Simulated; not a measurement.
In doubt: masses and optical values from hybrid runs of this build are listed as unsure (in some of the runs), which bears on the screening that GW takes from such a start.

System: Ga2Se3 (alpha (ferroelectric) quintuple layer).

The cell holds 5 atoms: 3 Se and 2 Ga. Its edges and angles: a = 3.842 Å, b = 3.842 Å, c = 35.900 Å, α = 90.0°, β = 90.0°, γ = 120.0°. Vacuum lies along c.

```xyz
5
Lattice="3.8424 0.0000 0.0000 -1.9212 3.3276 0.0000 0.0000 0.0000 35.9000" Properties=species:S:1:pos:R:3
Se    0.0000    0.0000   21.1245
Ga    0.0000    2.2184   19.9809
Se    0.0000    2.2184   17.6208
Ga    1.9212    1.1092   16.0189
Se    0.0000    0.0000   14.7755
```

The structure was relaxed with PBE. The runs that relaxed it are not among those shown.

Gaps computed with an electronic-structure code without a self-energy: HSE06 1.79 eV and PBE0 2.46 eV.

Question: What gap should G0W0 on HSE06 give (6×6×1 mesh, 253 empty bands, screening to 39 eV, PAW set soft_1 files)?

About 2.40 eV: on its mesh the run moves the gap from 1.71 eV by +0.68 eV. Among the scalar-relativistic levels given, PBE0 is nearest (+0.06 eV). Bands and cutoff are finite, so the gap is not at the basis limit. The miss can reach some tenths of an eV and take either sign; the mesh is an error of its own. Mesh or cutoff lie under what a gap needs, so these runs test behaviour and cost; their gaps are not to be quoted. The mesh in the plane is coarse for a sheet; gap and any exciton binding can still move on denser ones. The many-body steps are scalar-relativistic: spin-orbit coupling is not in them.

Measured cost of the runs behind these results (Ga2Se3, 5 atoms, cutoff 420 eV), all on 4 threads of Arm Neoverse V1, shared host:

| run | level | k-mesh | empty bands | screening cutoff | frequencies | wall time |
| --- | --- | --- | --- | --- | --- | --- |
| SCF and bands | HSE06 | 3×3×1 | – | – | – | 90 s |
| G0W0 | HSE06 | 6×6×1 | 253 | 39 eV | contour deformation | 12 min |
| SCF and bands | PBE0 | 3×3×1 | – | – | – | 88 s |

[Paths, hosts, dates, memory and timing lines, banners, echoed tables and standing remarks are left out of the program output.]

[Logs are printed without paths, hosts, clocks, repeated set-up lines and the standing remarks that a program may print on its own settings, such as how far it seeks lower states.]

[Runs of the session that timed out or met a known fault of the program may be left out.]

[Cells called generated may have been cut or substituted from an entry of the Crystallography Open Database or the Materials Project.]

[Hosts, paths, dates, database ids (printed as entryN), source tags and the programs' standing remarks are cut or masked in the printed files.]
